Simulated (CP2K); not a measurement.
## Core excitations of cyclopentenone

Aim: the absorption lines of gas-phase cyclopentenone (O K edge), atom by atom, and how they depend on functional, basis and the core-level correction.

Calculated with CP2K 2026.2; linear-response TDDFT with core-valence separation, all-electron GAPW.

### Step 1. The structure

Bond lengths: O1–C2 1.221 Å, C2–C3 1.500 Å, C3–C4 1.525 Å, C4–C5 1.495 Å, C2–C6 1.469 Å, C5–C6 1.335 Å, C3–H7 1.093 Å, C3–H8 1.094 Å, C4–H9 1.095 Å, C4–H10 1.095 Å, C5–H11 1.083 Å, C6–H12 1.075 Å. Angles: O1–C2–C3 125.4°, O1–C2–C6 122.8°, C3–C2–C6 111.8°, C2–C3–C4 102.7°, C2–C3–H7 110.2°, C2–C3–H8 110.2°, C4–C3–H7 111.6°, C4–C3–H8 111.6°, H7–C3–H8 110.5°, C3–C4–C5 105.0°, C3–C4–H9 111.1°, C3–C4–H10 111.1°, C5–C4–H9 110.8°, C5–C4–H10 110.8°.

### Step 2. Geometry

The start structure is a rough guess, built from the bonding pattern.

run.inp

```
&GLOBAL
  PROJECT mol
  RUN_TYPE GEO_OPT
  PRINT_LEVEL LOW
  PREFERRED_DIAG_LIBRARY SCALAPACK
&END GLOBAL
&MOTION
  &GEO_OPT
    OPTIMIZER BFGS
    MAX_ITER 60
    MAX_FORCE 6.0E-4
    MAX_DR 6.0E-3
    RMS_DR 3.0E-3
  &END GEO_OPT
&END MOTION
&FORCE_EVAL
  &DFT
    BASIS_SET_FILE_NAME BASIS_MOLOPT_UZH
    POTENTIAL_FILE_NAME POTENTIAL_UZH
    CHARGE 0
    &MGRID
      CUTOFF 320
      REL_CUTOFF 40
    &END MGRID
    &SCF
      EPS_SCF 1.0E-6
      MAX_SCF 60
    &END SCF
    &XC
      &XC_FUNCTIONAL PBE
      &END XC_FUNCTIONAL
    &END XC
  &END DFT
  &SUBSYS
    &CELL
      ABC 12 12 12
      PERIODIC XYZ
    &END CELL
    &TOPOLOGY
      &CENTER_COORDINATES
      &END CENTER_COORDINATES
    &END TOPOLOGY
    &COORD
      O     2.379000    0.337000   -0.628100
      C     1.199700    0.233200   -0.328900
      C     0.514800   -1.038700    0.076500
      C    -0.917900   -0.581200    0.328600
      C    -0.909500    0.887100    0.046000
      C     0.275600    1.374500   -0.328000
      H     0.566300   -1.769900   -0.734900
      H     0.973600   -1.441400    0.983800
      H    -1.217000   -0.776600    1.363500
      H    -1.618900   -1.100700   -0.332700
      H    -1.799700    1.496400    0.140500
      H     0.554000    2.380400   -0.586200
    &END COORD
    &KIND O
      BASIS_SET TZV2P-MOLOPT-PBE-GTH-q6
      POTENTIAL GTH-PBE-q6
    &END KIND
    &KIND C
      BASIS_SET TZV2P-MOLOPT-PBE-GTH-q4
      POTENTIAL GTH-PBE-q4
    &END KIND
    &KIND H
      BASIS_SET TZV2P-MOLOPT-PBE-GTH-q1
      POTENTIAL GTH-PBE-q1
    &END KIND
  &END SUBSYS
&END FORCE_EVAL
```

Run with:

```
$ OMP_NUM_THREADS=2 cp2k.psmp -i run.inp -o run.out
```

Numbers of over 12 decimals in the logs are rounded to 6 here.

What it wrote:

```text
 [... set-up and first SCF ...]
    16 DIIS/Diag.  0.13E-05    1.0     0.00000081       -48.0070841332 -1.85E-12
  *** SCF run converged in    16 steps ***
  Electronic density on regular grids:        -31.9999999721        0.0000000279
  Core density on regular grids:               31.9999999978       -0.0000000022
  Total charge density on r-space grids:        0.0000000257
  Total charge density g-space grids:           0.0000000257
  Overlap energy of the core charge distribution:               3.31749e-06
[...]
Total charge density on r-space grids:        0.0000000333
  Total charge density g-space grids:           0.0000000333
  Overlap energy of the core charge distribution:               2.66802e-06
  Self energy of the core charge distribution:               -116.638070
  Core Hamiltonian energy:                                     35.612824
  Hartree energy:                                              47.337330
  Exchange-correlation energy:                                -14.324421
  Total energy:                                               -48.012335
 ENERGY| Total FORCE_EVAL ( QS ) energy [hartree]            -48.012335
```

Wall time 2.3 min (2 threads of Arm Neoverse V2, shared host); peak memory 0.98 GiB.

The optimisation converged. Bond lengths (Å): O1–C2 1.228, C2–C3 1.539, C2–C6 1.480, C3–C4 1.538, C4–C5 1.506, C5–C6 1.347, C–H 1.087 to 1.101.

### Step 3. O K edge, PBEh(45%), aug-cc-pVDZ

One atom of each bonding pattern is excited: O1 (bonded to C).

run.inp

```
&GLOBAL
  PROJECT mol
  RUN_TYPE ENERGY
  PRINT_LEVEL LOW
  PREFERRED_DIAG_LIBRARY SCALAPACK
&END GLOBAL
&FORCE_EVAL
  &DFT
    BASIS_SET_FILE_NAME EMSL_BASIS_SETS
    POTENTIAL_FILE_NAME POTENTIAL
    AUTO_BASIS RI_XAS MEDIUM
    CHARGE 0
    &MGRID
      CUTOFF 300
      REL_CUTOFF 50
      NGRIDS 5
    &END MGRID
    &QS
      METHOD GAPW
    &END QS
    &POISSON
      PERIODIC NONE
      PSOLVER WAVELET
    &END POISSON
    &SCF
      SCF_GUESS ATOMIC
      EPS_SCF 1.0E-07
      MAX_SCF 60
    &END SCF
    &XC
      &XC_FUNCTIONAL
        &HYB_GGA_XC_PBEH
          _BETA 0.45
        &END HYB_GGA_XC_PBEH
      &END XC_FUNCTIONAL
      &HF
        FRACTION 0.45
        &MEMORY
          MAX_MEMORY 6000
        &END MEMORY
      &END HF
    &END XC
    &XAS_TDP
      &DONOR_STATES
        DEFINE_EXCITED BY_INDEX
        ATOM_LIST 1
        STATE_TYPES 1s
        N_SEARCH 6
        LOCALIZE
      &END DONOR_STATES
      TAMM_DANCOFF T
      N_EXCITED 30
      GRID O 150 200
      &KERNEL
        RI_REGION 3
        &XC_FUNCTIONAL
          &HYB_GGA_XC_PBEH
            _BETA 0.45
          &END HYB_GGA_XC_PBEH
        &END XC_FUNCTIONAL
        &EXACT_EXCHANGE
          FRACTION 0.45
        &END EXACT_EXCHANGE
      &END KERNEL
    &END XAS_TDP
    &LOCALIZE
    &END LOCALIZE
  &END DFT
  &SUBSYS
    &CELL
      ABC 13 13 13
      PERIODIC NONE
    &END CELL
    &TOPOLOGY
      &CENTER_COORDINATES
      &END CENTER_COORDINATES
    &END TOPOLOGY
    &COORD
      O     2.453652    0.341269   -0.620586
      C     1.261687    0.259623   -0.338046
      C     0.517814   -1.022830    0.076216
      C    -0.935241   -0.588684    0.332686
      C    -0.937041    0.889422    0.044887
      C     0.269466    1.358065   -0.326483
      H     0.610319   -1.763200   -0.729747
      H     1.004836   -1.456195    0.959618
      H    -1.264564   -0.783936    1.365197
      H    -1.658828   -1.109482   -0.313818
      H    -1.841624    1.491889    0.136179
      H     0.519524    2.384059   -0.586102
    &END COORD
    &KIND O
      BASIS_SET aug-cc-pVDZ
      POTENTIAL ALL
    &END KIND
    &KIND C
      BASIS_SET aug-cc-pVDZ
      POTENTIAL ALL
    &END KIND
    &KIND H
      BASIS_SET aug-cc-pVDZ
      POTENTIAL ALL
    &END KIND
  &END SUBSYS
&END FORCE_EVAL
```

What it wrote:

```text
[banner, memory and clock lines left out]
 [... set-up lines ...]
 [... banner ...]
 TOTAL NUMBERS AND MAXIMUM NUMBERS
  Total number of            - Atomic kinds:                                   3
                             - Atoms:                                         12
                             - Shell sets:                                    78
                             - Shells:                                        84
                             - Primitive Cartesian functions:                144
                             - Cartesian basis functions:                    204
                             - Spherical basis functions:                    192
  Maximum angular momentum of the orbital basis functions:                     2
 SCF PARAMETERS         Density guess:                                    ATOMIC
                        max_scf:                                              60
                        max_scf_history:                                       0
                        max_diis:                                              4
                        eps_scf:                                        1.00E-07
                        eps_scf_history:                                0.00E+00
                        eps_diis:                                       1.00E-01
                        eps_eigval:                                     1.00E-05
                        level_shift [a.u.]:                             0.000000
                        Mixing method:                           DIRECT_P_MIXING
                        No outer SCF
 Extrapolation method: initial_guess
 Number of electrons:                                                         44
 Number of occupied orbitals:                                                 22
 Number of molecular orbitals:                                                22
 Number of orbital functions:                                                192
 Number of independent orbital functions:                                    192
 SCF WAVEFUNCTION OPTIMIZATION
  Step     Update method      Time    Convergence         Total energy    Change
     1 P_Mix/Diag. 0.40E+00   13.2     0.74414619      -270.7962701405 -2.71E+02
     2 P_Mix/Diag. 0.40E+00    2.8     0.40045656      -269.8878856410  9.08E-01
     3 P_Mix/Diag. 0.40E+00    2.8     0.22392961      -269.4844059685  4.03E-01
     4 P_Mix/Diag. 0.40E+00    2.8     0.12389002      -269.2965120924  1.88E-01
     5 P_Mix/Diag. 0.40E+00    2.8     0.07864993      -269.2039300395  9.26E-02
     6 DIIS/Diag.  0.48E-02    2.8     0.07454954      -269.1558662372  4.81E-02
     7 DIIS/Diag.  0.17E-02    2.7     0.00043026      -269.0949622252  6.09E-02
     8 DIIS/Diag.  0.17E-02    2.7     0.00669925      -269.0949642076 -1.98E-06
     9 DIIS/Diag.  0.24E-02    2.7     0.00267885      -269.0949693346 -5.13E-06
    10 DIIS/Diag.  0.46E-03    2.7     0.00064346      -269.0949720533 -2.72E-06
    11 DIIS/Diag.  0.72E-04    2.7     0.00010713      -269.0949722168 -1.64E-07
    12 DIIS/Diag.  0.18E-04    2.8     0.00002485      -269.0949722272 -1.04E-08
    13 DIIS/Diag.  0.13E-04    2.7     0.00001628      -269.0949722279 -7.29E-10
    14 DIIS/Diag.  0.11E-04    2.7     0.00000977      -269.0949722280 -6.79E-11
    15 DIIS/Diag.  0.99E-05    2.7     0.00000401      -269.0949722280 -2.15E-11
    16 DIIS/Diag.  0.11E-05    2.7     0.00000055      -269.0949722281 -3.68E-11
    17 DIIS/Diag.  0.68E-06    2.8     0.00000059      -269.0949722281 -1.08E-12
    18 DIIS/Diag.  0.24E-06    2.7     0.00000024      -269.0949722281  5.68E-14
    19 DIIS/Diag.  0.10E-06    2.7     0.00000012      -269.0949722281 -5.12E-13
    20 DIIS/Diag.  0.64E-07    2.8     0.00000004      -269.0949722281  1.71E-13
  *** SCF run converged in    20 steps ***
  Electronic density on regular grids:        -32.8230883655       11.1769116345
  Core density on regular grids:               44.0000000000       -0.0000000000
  Hard and soft densities (Lebedev):         -229.8595095101     -218.6825974217
  Total Rho_soft + Rho1_hard - Rho1_soft      -44.0000004540
  Total charge density (r-space):              -0.0000004540
  Total Rho_soft + Rho0_soft (g-space):        -0.0000005251
  Overlap energy of the core charge distribution:               9.64942e-06
  Self energy of the core charge distribution:               -226.936697
  Core Hamiltonian energy:                                    -40.354944
  Hartree energy:                                              84.103153
  Exchange-correlation energy:                                 -8.772676
  Hartree-Fock Exchange energy:                               -16.308917
  GAPW| Exc from hard and soft atomic rho1:                   -12.553549
  GAPW| local Eh = 1 center integrals:                        -48.271353
  Total energy:                                              -269.094972
  !===========================================================================!
  !                              XAS TDP                                      !
  !    Starting TDDFPT driven X-rays absorption spectroscopy calculations     !
  !===========================================================================!
  # Create and initialize the XAS_TDP environment
 LOCALIZE| The spread relative to a set of orbitals is computed
 LOCALIZE| Orbitals to be localized: Those with index between          1 and        6
 LOCALIZE| Spread defined by the Berry phase operator
 LOCALIZE| Optimal unitary transformation generated by Jacobi algorithm
  XAS_TDP| Reference calculation: Restricted Closed-Shell Kohn-Sham
  XAS_TDP| Tamm-Dancoff Approximation (TDA): On
  XAS_TDP| Transition Dipole Representation: VELOCITY
  XAS_TDP| EPS_PGF_XAS: 1.0E-05 (= EPS_PGF_ORB)
  XAS_TDP| EPS_FILTER: 1.0E-10
  XAS_TDP| Radial Grid(s) Info: Kind,  na,  nr
                                   O, 150, 200
  XAS_TDP| RI Region's Radius:  3.00 Ang
  XAS_TDP| XC Kernel Functional(s) used for the kernel:
 [... set-up lines ...]
  XAS_TDP| Exact Exchange Kernel: Yes
  EXACT_EXCHANGE| Scale: 0.450
  EXACT_EXCHANGE| Potential : Coulomb
  EXACT_EXCHANGE| EPS_SCREENING: 1.0E-08
  XAS_TDP| Overlap matrix occupation:  1.00
  # Localizing core orbitals for better identification
    Spread Functional     sum_in -w_i ln(|z_in|^2)    sum_in w_i(1-|z_in|^2)
                          sum_in w_i(1-|z_in|^2)/n
    Initial Spread (Berry) :                 0.5566859656        0.5561028080
                                             0.0926838013
    Localization by iterative Jacobi rotation
    Localization  for spin   1 converged in      2 iterations
    Spread Functional     sum_in -w_i ln(|z_in|^2)    sum_in w_i(1-|z_in|^2)
                          sum_in w_i(1-|z_in|^2)/n
    Total Spread (Berry) :                   0.5455755994        0.5450167857
                                             0.0908361309
  # Diagonalize localized MOs wrt the KS matrix in the subspace of each excited
    atom for better donor state identification.
  # Assign the relevant subset of the    6  lowest energy MOs to excited atoms
                    Associated    Associated        Distance to   MO spread (Ang^2)
  Spin  MO index    atom index     atom kind    MO center (Ang)   -w_i ln(|z_ij|^2)
     1         1             1             O          1.264E-04           1.498E-02
  # Integrating the xc kernel on the atomic grids ...
      Excited atom, natoms in RI_REGION:
                 1                    7
  # Computing the RI 3-center Coulomb integrals ...
  # Computing the RI 3-center Exchange integrals for batch    1(/   1) of 1 atoms of kind: O
  # Start of calculations for donor state of type 1s for atom   1 of kind O
    The following localized MO(s) have been associated with the donor state(s)
    based on the overlap with the components of a minimal STO basis:
                                             Spin   MO index     overlap(sum)
                                                1          1          0.99563
    The next best overlap for spin 1 is 0.00000 for MO with index    1
    Mulliken population analysis retricted to the associated MO(s) yields:
                                                  Spin  MO index     charge
                                                     1         1      0.996
    Calculations done:
    First singlet XAS excitation energy (eV):                526.409899
  !===========================================================================!
  !     End of TDDFPT driven X-rays absorption spectroscopy calculations      !
  !===========================================================================!
 ENERGY| Total FORCE_EVAL ( QS ) energy [hartree]           -269.094972
```

The job ended after 71 s (2 threads; peak memory 1.9 GiB).

192 basis functions. The leading line of an atom is its first one with 35 % of the strongest within 2.5 eV of its lowest line over the strength cut. The first lines with a strength over 0.0015, states within 0.01 eV together:

```tsv
atom	energy (eV)	states	strength, one atom
O1 (bonded to C)	526.41	1	0.0398
	532.05	1	0.0021
	533.88	1	0.0025
	534.34	1	0.0018
	535.45	1	0.0062
	535.80	1	0.0049
	535.92	1	0.0028
```

On this uncorrected scale the thresholds (GW2X ionisation energy less its shift, from the run below) lie at O1 532.6 eV; lines above them are discretised continuum.

Broadened with Gaussians of full width 0.5 eV, alike atoms added (oscillator strength per eV; rows of zeros left out):

```tsv
E (eV)	sum
525.75	0.001
526.00	0.012
526.25	0.056
526.50	0.068
526.75	0.021
527.00	0.002
531.25	0.001
531.50	0.002
531.75	0.004
532.00	0.006
532.25	0.005
532.50	0.004
532.75	0.004
533.00	0.003
533.25	0.002
533.50	0.003
533.75	0.007
534.00	0.007
534.25	0.006
534.50	0.007
534.75	0.004
535.00	0.003
535.25	0.010
535.50	0.018
535.75	0.018
536.00	0.014
536.25	0.015
536.50	0.016
536.75	0.021
```

### Step 4. GW2X correction, O K edge

Changed: GW2X switched on. The orbitals of the earlier run with this functional and basis are copied in, so most of the SCF is skipped.

run.inp: that of step 3 with these lines changed.

```diff
@@ -25,3 +25,3 @@
     &SCF
-      SCF_GUESS ATOMIC
+      SCF_GUESS RESTART
       EPS_SCF 1.0E-07
@@ -64,2 +64,4 @@
       &END KERNEL
+      &GW2X
+      &END GW2X
     &END XAS_TDP
```

What it wrote:

```text
 [... SCF ...]
 Total energy:                                              -269.094972
 [...]
  # Start of calculations for donor state of type 1s for atom   1 of kind O
    The following localized MO(s) have been associated with the donor state(s)
    based on the overlap with the components of a minimal STO basis:
                                             Spin   MO index     overlap(sum)
                                                1          1          0.99563
    The next best overlap for spin 1 is 0.00000 for MO with index    1
    Mulliken population analysis retricted to the associated MO(s) yields:
                                                  Spin  MO index     charge
                                                     1         1      0.996
    - GW2X correction for donor MO with spin  1 and MO index    1:
                             iteration                convergence (eV)
                                     1                       16.000559
                                     2                        5.667695
                                     3                        0.215181
                                     4                        0.000239
      Final GW2X shift for this donor MO (eV):   4.637163
    Calculations done:
    First singlet XAS excitation energy (eV):                531.047059
    Ionization potentials for XPS (GW2X):                    537.199202
  !===========================================================================!
  !     End of TDDFPT driven X-rays absorption spectroscopy calculations      !
  !===========================================================================!
 ENERGY| Total FORCE_EVAL ( QS ) energy [hartree]           -267.701869
```

It took 20 s on 2 threads; peak memory 2 GiB; 36 s of CPU time.

The closing ENERGY line (-267.702 Ha) differs from the SCF total energy (-269.095 Ha); it is printed after the GW2X step and isn't used here.

Against PBEh(45%) in aug-cc-pVDZ, the leading line moves by +4.64 eV, to 531.05 eV.

```tsv
atom	GW2X shift (eV)	core ionisation energy (eV)	leading line (eV)	term value (eV)
O1	4.64	537.20	531.05	6.15
```

### Step 5. Another functional, O K edge

Changed: functional from PBEh(45%) to PBE.

run.inp: that of step 3 with these lines changed.

```diff
@@ -31,12 +31,5 @@
       &XC_FUNCTIONAL
-        &HYB_GGA_XC_PBEH
-          _BETA 0.45
-        &END HYB_GGA_XC_PBEH
+        &PBE
+        &END PBE
       &END XC_FUNCTIONAL
-      &HF
-        FRACTION 0.45
-        &MEMORY
-          MAX_MEMORY 6000
-        &END MEMORY
-      &END HF
     &END XC
@@ -56,9 +49,5 @@
         &XC_FUNCTIONAL
-          &HYB_GGA_XC_PBEH
-            _BETA 0.45
-          &END HYB_GGA_XC_PBEH
+          &PBE
+          &END PBE
         &END XC_FUNCTIONAL
-        &EXACT_EXCHANGE
-          FRACTION 0.45
-        &END EXACT_EXCHANGE
       &END KERNEL
```

What it wrote:

```text
 [... SCF ...]
 Total energy:                                              -269.051377
 [...]
  # Start of calculations for donor state of type 1s for atom   1 of kind O
    The following localized MO(s) have been associated with the donor state(s)
    based on the overlap with the components of a minimal STO basis:
                                             Spin   MO index     overlap(sum)
                                                1          1          0.99371
    The next best overlap for spin 1 is 0.00000 for MO with index    1
    Mulliken population analysis retricted to the associated MO(s) yields:
                                                  Spin  MO index     charge
                                                     1         1      0.994
    Calculations done:
    First singlet XAS excitation energy (eV):                508.092253
  !===========================================================================!
  !     End of TDDFPT driven X-rays absorption spectroscopy calculations      !
  !===========================================================================!
 ENERGY| Total FORCE_EVAL ( QS ) energy [hartree]           -269.051377
```

Run time: 40 s. Hardware: 2 threads; peak memory 1.2 GiB.

Against PBEh(45%) in aug-cc-pVDZ, the leading line moves by -18.32 eV, to 508.09 eV; the strength of O1's goes from 0.0398 to 0.0160. The next line of O1 over the strength cut lies 2.06 eV higher, against 5.64.

(Part 1 of 2 ends here.)

[Banner, clock and machine lines of the logs are left out without a mark of their own.]

[Logs are printed without paths, hosts, clocks, repeated set-up lines and the standing remarks that a program may print on its own settings, such as how far it seeks lower states.]

[Hosts, paths, dates, database ids (printed as entryN), source tags and the programs' standing remarks are cut or masked in the printed files.]
